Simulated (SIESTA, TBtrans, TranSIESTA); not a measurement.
# Green-function transport: two Pb(100) faces with their outer planes 3.7 Å apart

How does two Pb(100) faces with their outer planes 3.7 Å apart carry current as the voltage rises? The current runs along the third cell vector; the first and last atoms are layers of the leads.

Main program and level: SIESTA 5.4.2, TranSIESTA 5.4.2 and TBtrans 5.4.2; PBE, numerical atomic orbitals (DZP), PseudoDojo norm-conserving files converted to PSML; Green functions with half-infinite leads, in the first sound run; inputs show where later runs differ.

### Step 1. The structure

The cell holds 12 atoms: 12 Pb. Cell: a = 3.557 Å, b = 3.557 Å, c = 31.365 Å, α = 90.0°, β = 90.0°, γ = 90.0°. Regions: left electrode layer, 4 atoms (4 Pb); scattering region, 4 atoms (4 Pb); right electrode layer, 4 atoms (4 Pb). The structure's axis is c.

Structure file:

```xyz
12
Lattice="3.5567 0.0000 0.0000 0.0000 3.5567 0.0000 0.0000 0.0000 31.3650" Properties=species:S:1:pos:R:3 pbc="T T T"
Pb    0.0000    0.0000    1.2575
Pb    1.7784    1.7784    3.7725
Pb    0.0000    0.0000    6.2875
Pb    1.7784    1.7784    8.8025
Pb    0.0000    0.0000   11.3175
Pb    1.7784    1.7784   13.8325
Pb    0.0000    0.0000   17.5325
Pb    1.7784    1.7784   20.0475
Pb    0.0000    0.0000   22.5625
Pb    1.7784    1.7784   25.0775
Pb    0.0000    0.0000   27.5925
Pb    1.7784    1.7784   30.1075
```

### Step 2. One principal layer of the lead

The half-infinite leads enter through self-energies, which come from the Hamiltonian of one bulk principal layer. This run also gives the lead's Fermi level, to which the junction is matched.

Input file ELEC.fdf:

```
SystemLabel ELEC
NumberOfAtoms 4
NumberOfSpecies 1
%block ChemicalSpeciesLabel
  1 82 Pb
%endblock ChemicalSpeciesLabel
LatticeConstant 1.0 Ang
%block LatticeVectors
  3.556747 0.000000 0.000000
  0.000000 3.556747 0.000000
  0.000000 0.000000 10.060000
%endblock LatticeVectors
AtomicCoordinatesFormat Ang
%block AtomicCoordinatesAndAtomicSpecies
  0.000000 0.000000 1.257500 1
  1.778374 1.778374 3.772500 1
  0.000000 0.000000 6.287500 1
  1.778374 1.778374 8.802500 1
%endblock AtomicCoordinatesAndAtomicSpecies
XC.Functional GGA
XC.Authors PBE
PAO.BasisSize DZP
PAO.EnergyShift 0.01 Ry
PAO.SplitNorm 0.15
Mesh.Cutoff 250 Ry
ElectronicTemperature 300 K
Spin non-polarized
MaxSCFIterations 200
SCF.MustConverge true
SCF.DM.Tolerance 0.0001
SCF.H.Tolerance 0.001 eV
SCF.Mixer.Method Pulay
SCF.Mixer.Weight 0.05
SCF.Mixer.History 10
WriteMullikenPop 1
%block kgrid.MonkhorstPack
  8 0 0 0.0
  0 8 0 0.0
  0 0 10 0.0
%endblock kgrid.MonkhorstPack
Diag.ParallelOverK true
TS.HS.Save true
TS.DE.Save true
```

Run with:

```sh
> OMP_NUM_THREADS=1 mpirun -n 4 siesta ELEC.fdf > main.lead.out
```

What it wrote:

```text
[set-up: chosen lines alone; mixer, timer, moment and ruler lines and repeats of a warning are left out throughout]
                           *  WELCOME TO SIESTA  *
reinit: Reading from file ELEC.fdf
reinit: System Label: ELEC
Semicore shell(s) with 10 electrons included in the valence for Pb
%block PAO.Basis                 # Define Basis set
# WARNING: This information might be incomplete!
Pb                    4                    # Species label, number of l-shells
 n=6   0   2                         # n, l, Nzeta
   5.458      3.944
   1.000      1.000
 n=6   1   2                         # n, l, Nzeta
   7.641      5.652
   1.000      1.000
 n=5   2   1                         # n, l, Nzeta
   3.677
   1.000
 n=6   2   1                         # n, l, Nzeta
   7.641
   1.000
%endblock PAO.Basis
siesta: System type = bulk
initatomlists: Number of atoms, orbitals, and projectors:      4    72    72
redata: Spin configuration                          = none
redata: Mesh Cutoff                                 =   250.0000 Ry
redata: Max. number of SCF Iter                     =      200
Total number of electrons:    56.000000
siesta: k-grid: Number of k-points = 360
Attempting to read DM from file... Failed...
InitMesh: MESH = 36 x 36 x 96 = 124416
InitMesh: Mesh cutoff (required, used) =   250.000   251.680 Ry
[...]
iscf     Eharris(eV)        E_KS(eV)     FreeEng(eV)     dDmax    Ef(eV) dHmax(eV)
   scf:    1    -7660.696359    -7656.948177    -7656.952248  0.575048 -2.969697  2.759353
   scf:    2    -7657.124982    -7657.037078    -7657.041163  0.013350 -2.988025  2.562432
   scf:    3    -7657.961871    -7657.572198    -7657.575971  0.144550 -3.221254  0.053310
   scf:    4    -7657.567017    -7657.570095    -7657.573858  0.010209 -3.243381  0.166787
   scf:    5    -7657.574060    -7657.572363    -7657.576137  0.008148 -3.232542  0.006168
   scf:    6    -7657.572367    -7657.572366    -7657.576140  0.000316 -3.232090  0.000239
   scf:    7    -7657.572366    -7657.572366    -7657.576140  0.000013 -3.232150  0.000030
SCF Convergence by DM+H criterion
max |DM_out - DM_in|         :     0.0000132165
max |H_out - H_in|      (eV) :     0.0000296835
SCF cycle converged after 7 iterations
[...]
siesta: E_KS(eV) =            -7657.5724
[...]
Max    0.000000    constrained
[...]
siesta: Final energy (eV):
siesta:  Band Struct. =    -949.025162
siesta:       Kinetic =    3733.980013
siesta:       Hartree =    1406.410081
siesta:         Edftu =       0.000000
siesta:       Eso     =       0.000000
siesta:    Ext. field =       0.000000
siesta:         Exch. =   -2032.888503
siesta:         Corr. =    -139.004009
siesta:     Bulk bias =       0.000000
siesta:   Exch.-corr. =   -2171.892512
siesta:  Ion-electron =   -6263.438208
siesta:       Ion-ion =   -4362.631740
siesta:       Ekinion =       0.000000
siesta: D3 dispersion =       0.000000
siesta:         Total =   -7657.572366
siesta:         Fermi =      -3.232150
[...]
WARNING: BASIS_ENTHALPY and BASIS_HARRIS_ENTHALPY files are deprecated. They will be removed in future releases.
[...]
Mulliken Atomic Populations:
Atom #   charge [q] valence [e]  Species
     1    -0.000000   14.000000  Pb
     2     0.000000   14.000000  Pb
     3    -0.000000   14.000000  Pb
     4     0.000000   14.000000  Pb
--------------------
 Total    -0.000000
[...]
Job completed
Job completed
```

The job ended after 6.3 s (4 MPI ranks of Intel Xeon Platinum 8559C (Emerald Rapids), shared host; peak memory 0.73 GiB).

Numbers from this step:

* free energy: -7657.5761 eV
* Fermi energy: -3.232 eV
* orbitals: 72
* largest coupling past the next principal layer: 0 eV

SIESTA lists orbital radii in bohr. The longest on the lead's atoms, 7.64 bohr, is 4.04 Å, so two such orbitals overlap up to 8.09 Å; the nearest atoms of layers two apart are 12.82 Å apart. The projectors of the pseudopotentials let the Hamiltonian reach a little farther than the overlap.

The open system couples each principal layer to its neighbours alone. The stored Hamiltonian has no element past the next layer.

### Step 3. Self-consistent junction, 0 V

This step: PBE, numerical atomic orbitals (DZP), PseudoDojo norm-conserving files converted to PSML; open system by non-equilibrium Green functions (TranSIESTA 5.4.2).

The scattering region is made self-consistent with the leads attached; the density comes from a contour in the complex plane, and the charge is free to flow in or out.

Input file DEV.fdf:

```
SystemLabel DEV
NumberOfAtoms 12
NumberOfSpecies 1
%block ChemicalSpeciesLabel
  1 82 Pb
%endblock ChemicalSpeciesLabel
LatticeConstant 1.0 Ang
%block LatticeVectors
  3.556747 0.000000 0.000000
  0.000000 3.556747 0.000000
  0.000000 0.000000 31.365000
%endblock LatticeVectors
AtomicCoordinatesFormat Ang
%block AtomicCoordinatesAndAtomicSpecies
  0.000000 0.000000 1.257500 1
  1.778374 1.778374 3.772500 1
  0.000000 0.000000 6.287500 1
  1.778374 1.778374 8.802500 1
  0.000000 0.000000 11.317500 1
  1.778374 1.778374 13.832500 1
  0.000000 0.000000 17.532500 1
  1.778374 1.778374 20.047500 1
  0.000000 0.000000 22.562500 1
  1.778374 1.778374 25.077500 1
  0.000000 0.000000 27.592500 1
  1.778374 1.778374 30.107500 1
%endblock AtomicCoordinatesAndAtomicSpecies
XC.Functional GGA
XC.Authors PBE
PAO.BasisSize DZP
PAO.EnergyShift 0.01 Ry
PAO.SplitNorm 0.15
Mesh.Cutoff 250 Ry
ElectronicTemperature 300 K
Spin non-polarized
MaxSCFIterations 200
SCF.MustConverge true
SCF.DM.Tolerance 0.002
SCF.H.Tolerance 0.03 eV
TS.SCF.DM.Tolerance 0.0001
TS.SCF.H.Tolerance 2.205e-04 Ry
SCF.Mixer.Method Pulay
SCF.Mixer.Weight 0.05
SCF.Mixer.History 10
WriteMullikenPop 1
%block kgrid.MonkhorstPack
  8 0 0 0.0
  0 8 0 0.0
  0 0 2 0.0
%endblock kgrid.MonkhorstPack
%block TS.Elecs
  Left
  Right
%endblock TS.Elecs
%block TS.Elec.Left
  HS ELEC.TSHS
  DM-init bulk
  chemical-potential Left
  semi-inf-direction -A3
  electrode-position 1
  bulk true
  Eta 0.0001 eV
  Out-of-core true
  tbt.Out-of-core false
%endblock TS.Elec.Left
%block TS.Elec.Right
  HS ELEC.TSHS
  DM-init bulk
  chemical-potential Right
  semi-inf-direction +A3
  electrode-position end -1
  bulk true
  Eta 0.0001 eV
  Out-of-core true
  tbt.Out-of-core false
%endblock TS.Elec.Right
%block TS.ChemPots
  Left
  Right
%endblock TS.ChemPots
%block TS.ChemPot.Left
  mu V/2
  contour.eq
    begin
      C-Left
      T-Left
    end
%endblock TS.ChemPot.Left
%block TS.Contour.C-Left
  part circle
  from -40.0 eV + V/2 to -10 kT + V/2
  points 25
  method g-legendre
%endblock TS.Contour.C-Left
%block TS.Contour.T-Left
  part tail
  from prev to inf
  points 10
  method g-fermi
%endblock TS.Contour.T-Left
%block TS.ChemPot.Right
  mu -V/2
  contour.eq
    begin
      C-Right
      T-Right
    end
%endblock TS.ChemPot.Right
%block TS.Contour.C-Right
  part circle
  from -40.0 eV - V/2 to -10 kT - V/2
  points 25
  method g-legendre
%endblock TS.Contour.C-Right
%block TS.Contour.T-Right
  part tail
  from prev to inf
  points 10
  method g-fermi
%endblock TS.Contour.T-Right
TS.Elecs.Neglect.Principal true
TS.Contours.Eq.Pole 2.5 eV
%block TS.Contours.nEq
  neq
%endblock TS.Contours.nEq
%block TS.Contour.nEq.neq
  part line
  from -|V|/2 - 5 kT to |V|/2 + 5 kT
  delta 0.02 eV
  method mid-rule
%endblock TS.Contour.nEq.neq
Diag.ParallelOverK true
SaveElectrostaticPotential true
DM.UseSaveDM true
SolutionMethod transiesta
TS.Voltage 0 eV
TS.SCF.dQ.Converge false
TS.Contours.nEq.Eta 0.005 eV
```

Run with:

```sh
> OMP_NUM_THREADS=1 mpirun -n 4 siesta DEV.fdf > main.scf0.out
```

What it wrote:

```text
[set-up: chosen lines alone; mixer, timer, moment and ruler lines and repeats of a warning are left out throughout]
                           *  WELCOME TO SIESTA  *
reinit: Reading from file DEV.fdf
reinit: System Label: DEV
Semicore shell(s) with 10 electrons included in the valence for Pb
# WARNING: This information might be incomplete!
siesta: System type = bulk
initatomlists: Number of atoms, orbitals, and projectors:     12   216   216
redata: Spin configuration                          = none
redata: Mesh Cutoff                                 =   250.0000 Ry
redata: Max. number of SCF Iter                     =      200
Total number of electrons:   168.000000
siesta: k-grid: Number of k-points = 77
Electrode: Left has very few k-points in the semi-infinite direction, at least 20 is recommended.
ts: Voltage                                         =    0.0000 Volts
ts: Electronic temperature                          =  300.000000 K
ts: Solution method                                 =    BTD
ts:           >> Electrodes <<
ts: >> Left
ts:   Semi-infinite direction for electrode         = negative wrt. E3
ts:   Chemical shift                                =    0.000000 eV
ts:   Electronic temperature                        =  300.000000 K
ts:   Bulk H, S in electrode region                 =    T
ts: >> Right
ts:   Semi-infinite direction for electrode         = positive wrt. E3
ts:   Chemical shift                                =    0.000000 eV
ts:   Electronic temperature                        =  300.000000 K
ts:   Bulk H, S in electrode region                 =    T
ts:            >> Residual contour <<
ts:    Number of poles                              =   16
ts:          >> Equilibrium contour <<
 Left principal cell is perfect!
 Right principal cell is perfect!
Attempting to read DM, EDM from TSDE file... Failed...
Attempting to read DM from file... Failed...
transiesta: Initialization run using siesta
InitMesh: MESH = 36 x 36 x 300 = 388800
InitMesh: Mesh cutoff (required, used) =   250.000   252.845 Ry
[...]
iscf     Eharris(eV)        E_KS(eV)     FreeEng(eV)     dDmax    Ef(eV) dHmax(eV)
   scf:    1   -22981.832845   -22969.973734   -22969.988004  0.586453 -3.002350  7.771578
   scf:    2   -22960.504158   -22967.884531   -22967.900178  0.047105 -2.839379 25.105674
   scf:    3   -22971.679340   -22970.591035   -22970.606130  0.018753 -2.972105  8.192451
   scf:    4   -22971.631044   -22971.151504   -22971.166898  0.025890 -3.065957  4.467820
   scf:    5   -22973.024829   -22972.181609   -22972.198627  0.090994 -3.367602  2.402258
   scf:    6   -22972.384261   -22972.307076   -22972.324803  0.038824 -3.563062  0.334705
   scf:    7   -22971.986020   -22972.211216   -22972.228748  0.018114 -3.510613  2.866489
   scf:    8   -22972.336567   -22972.284305   -22972.301979  0.006397 -3.530427  1.464799
   scf:    9   -22972.309822   -22972.299892   -22972.317580  0.005042 -3.561077  1.438062
   scf:   10   -22972.308696   -22972.304708   -22972.322407  0.001486 -3.569125  1.244077
   scf:   11   -22972.302112   -22972.303431   -22972.321125  0.000166 -3.570070  1.332383
   scf:   12   -22972.314630   -22972.311198   -22972.328935  0.001887 -3.575120  0.648613
   scf:   13   -22972.306287   -22972.312465   -22972.330252  0.001544 -3.565208  0.475436
   scf:   14   -22972.314066   -22972.313948   -22972.331711  0.001449 -3.567631  0.003920
SCF Convergence by DM+H criterion
max |DM_out - DM_in|         :     0.0014486205
max |H_out - H_in|      (eV) :     0.0039198380
SCF cycle converged after 14 iterations
[...]
*  WELCOME TO TRANSIESTA  *
[...]
transiesta: Initializing bulk DM in electrodes.
[...]
transiesta: Charge distribution, target =    168.00000
Total charge                  [Q]  :    167.98014
Device                        [D]  :     55.29312
Left                          [E1] :    55.25144
Left                 / device [C1] :     0.71779
Right                         [E2] :    55.25144
Right                / device [C2] :     0.71779
Other                         [O]  :      0.74856
Excess charge                [dQ]  : -1.98629E-02
ts-q:         D        E1        C1        E2        C2         dQ
ts-q:    55.166    55.251     0.699    55.251     0.699 -0.185E+00
[...]
iscf     Eharris(eV)        E_KS(eV)     FreeEng(eV)     dDmax    Ef(eV) dHmax(eV)
ts-scf:    1   -27324.127767   -27325.693797   -27325.693797  0.022576 -3.567631  3.919729
ts-q:    56.321    55.251     1.117    55.251     1.118  0.181E+01
ts-scf:    2   -27284.331799   -27331.677329   -27331.677329  0.470758 -3.567631 33.553415
ts-q:    55.280    55.251     0.742    55.251     0.743  0.169E-01
ts-scf:    3   -27311.675471   -27327.263320   -27327.263320  0.452652 -3.567631  0.611808
ts-q:    55.274    55.251     0.759    55.251     0.749  0.327E-01
ts-scf:    4   -27327.713483   -27327.491792   -27327.491792  0.005364 -3.567631  0.918040
ts-q:    55.273    55.251     0.752    55.251     0.753  0.286E-01
ts-scf:    5   -27327.416148   -27327.455472   -27327.455472  0.002423 -3.567631  0.555096
ts-q:    55.248    55.251     0.711    55.251     0.711 -0.790E-01
ts-scf:    6   -27325.184223   -27326.401435   -27326.401435  0.011628 -3.567631  1.382508
ts-q:    55.312    55.251     0.779    55.251     0.779  0.122E+00
ts-scf:    7   -27329.640918   -27328.194232   -27328.194232  0.025437 -3.567631  2.136326
ts-q:    55.264    55.251     0.720    55.251     0.720 -0.442E-01
ts-scf:    8   -27324.913225   -27326.669001   -27326.669001  0.019964 -3.567631  0.768873
ts-q:    55.285    55.251     0.760    55.251     0.760  0.564E-01
ts-scf:    9   -27328.578448   -27327.655813   -27327.655813  0.012972 -3.567631  0.982427
mix: Pulay -- inversion failed, > SVD [rank/size] 5 / 8
ts-q:    55.263    55.251     0.724    55.251     0.724 -0.367E-01
ts-scf:   10   -27325.786508   -27326.769377   -27326.769377  0.011588 -3.567631  0.637374
ts-q:    55.274    55.251     0.736    55.251     0.736 -0.214E-02
ts-scf:   11   -27327.427607   -27327.095204   -27327.095204  0.004049 -3.567631  0.034194
ts-q:    55.274    55.251     0.739    55.251     0.738  0.204E-02
ts-scf:   12   -27327.196863   -27327.145478   -27327.145478  0.000403 -3.567631  0.039937
ts-q:    55.273    55.251     0.737    55.251     0.737 -0.239E-02
ts-scf:   13   -27327.061518   -27327.104255   -27327.104255  0.000610 -3.567631  0.037111
ts-q:    55.273    55.251     0.737    55.251     0.737 -0.197E-02
ts-scf:   14   -27327.111472   -27327.107797   -27327.107797  0.000047 -3.567631  0.029600
ts-q:    55.273    55.251     0.737    55.251     0.737 -0.147E-02
ts-scf:   15   -27327.116818   -27327.112228   -27327.112228  0.000062 -3.567631  0.020409
ts-q:    55.274    55.251     0.737    55.251     0.737 -0.470E-05
ts-scf:   16   -27327.138136   -27327.124967   -27327.124967  0.000177 -3.567631  0.006150
ts-q:    55.274    55.251     0.737    55.251     0.737 -0.353E-03
ts-scf:   17   -27327.118711   -27327.121892   -27327.121892  0.000042 -3.567631  0.000206
SCF Convergence by DM+H criterion
max |DM_out - DM_in|         :     0.0000421719
max |H_out - H_in|      (eV) :     0.0002062470
     Q(TS) - Q(dev)          :    -0.0003527109
SCF cycle converged after 17 iterations
[...]
siesta: E_KS(eV) =           -22972.4984
[...]
Max    0.229557    constrained
[...]
Max    0.229557    constrained
[...]
transiesta: Charge distribution, target =    168.00000
Total charge                  [Q]  :    167.99965
Device                        [D]  :     55.27351
Left                          [E1] :    55.25144
Left                 / device [C1] :     0.73735
Right                         [E2] :    55.25144
Right                / device [C2] :     0.73735
Other                         [O]  :      0.74856
Excess charge                [dQ]  : -3.52711E-04
[...]
siesta: Final energy (eV):
siesta:  Band Struct. =   -2899.686149
siesta:       Kinetic =   11202.086440
siesta:       Hartree =    4991.276195
siesta:         Edftu =       0.000000
siesta:       Eso     =       0.000000
siesta:    Ext. field =       0.000000
siesta:         Exch. =   -6097.779092
siesta:         Corr. =    -416.491342
siesta:     Bulk bias =       0.000000
siesta:   Exch.-corr. =   -6514.270434
siesta:  Ion-electron =  -20389.206708
siesta:       Ion-ion =  -12262.383855
siesta:       Ekinion =       0.000000
siesta: D3 dispersion =       0.000000
siesta:         Total =  -22972.498362
ts:         E-dN  =       0.000000
ts:     Band Stru =    -971.792545
ts:       Kinetic =    3738.947612
ts:      Ion-elec =  -17280.691410
ts:         Total =  -27327.121892
siesta:         Fermi =      -3.567631
siesta: Atomic forces (eV/Ang):
siesta:      1    0.000000    0.000000   -0.000303
siesta:      2   -0.000000   -0.000000   -0.000008
siesta:      3    0.000000    0.000000    0.019225
siesta:      4   -0.000001   -0.000000   -0.120900
siesta:      5    0.000000    0.000001    0.205783
siesta:      6   -0.000000   -0.000000    0.229551
siesta:      7    0.000000    0.000000   -0.229557
siesta:      8   -0.000001   -0.000001   -0.205782
siesta:      9    0.000000    0.000001    0.120900
siesta:     10   -0.000000   -0.000001   -0.019222
siesta:     11    0.000000    0.000000    0.000010
siesta:     12   -0.000000   -0.000000    0.000305
siesta: ----------------------------------------
siesta:    Tot   -0.000001   -0.000001    0.000002
[...]
WARNING: BASIS_ENTHALPY and BASIS_HARRIS_ENTHALPY files are deprecated. They will be removed in future releases.
[...]
Mulliken Atomic Populations:
Atom #   charge [q] valence [e]  Species
     1    -0.000000   14.000000  Pb
     2     0.000000   14.000000  Pb
     3    -0.000061   14.000061  Pb
     4     0.005666   13.994334  Pb
     5    -0.065437   14.065437  Pb
     6     0.060009   13.939991  Pb
     7     0.060009   13.939991  Pb
     8    -0.065437   14.065437  Pb
     9     0.005666   13.994334  Pb
    10    -0.000061   14.000061  Pb
    11    -0.000000   14.000000  Pb
    12     0.000000   14.000000  Pb
--------------------
 Total     0.000353
[...]
Job completed
Job completed
```

Run time: 58 s. Hardware: 4 MPI ranks; peak memory 0.93 GiB.

This step gave:

| Property | Result |
| --- | --- |
| orbitals | 216 |
| excess charge of the open region | -3.53e-4 e |

The open region is not held to a fixed charge; it ends 3.5e-4 electron under neutrality, which is small.

[end of part 1 of 3]

[Logs are printed without paths, hosts, clocks, repeated set-up lines and the standing remarks that a program may print on its own settings, such as how far it seeks lower states.]

[Hosts, paths, dates, database ids (printed as entryN), source tags and the programs' standing remarks are cut or masked in the printed files.]

[The hand estimate by Mott's formula is printed only where it lies within 25 % of the full integral.]
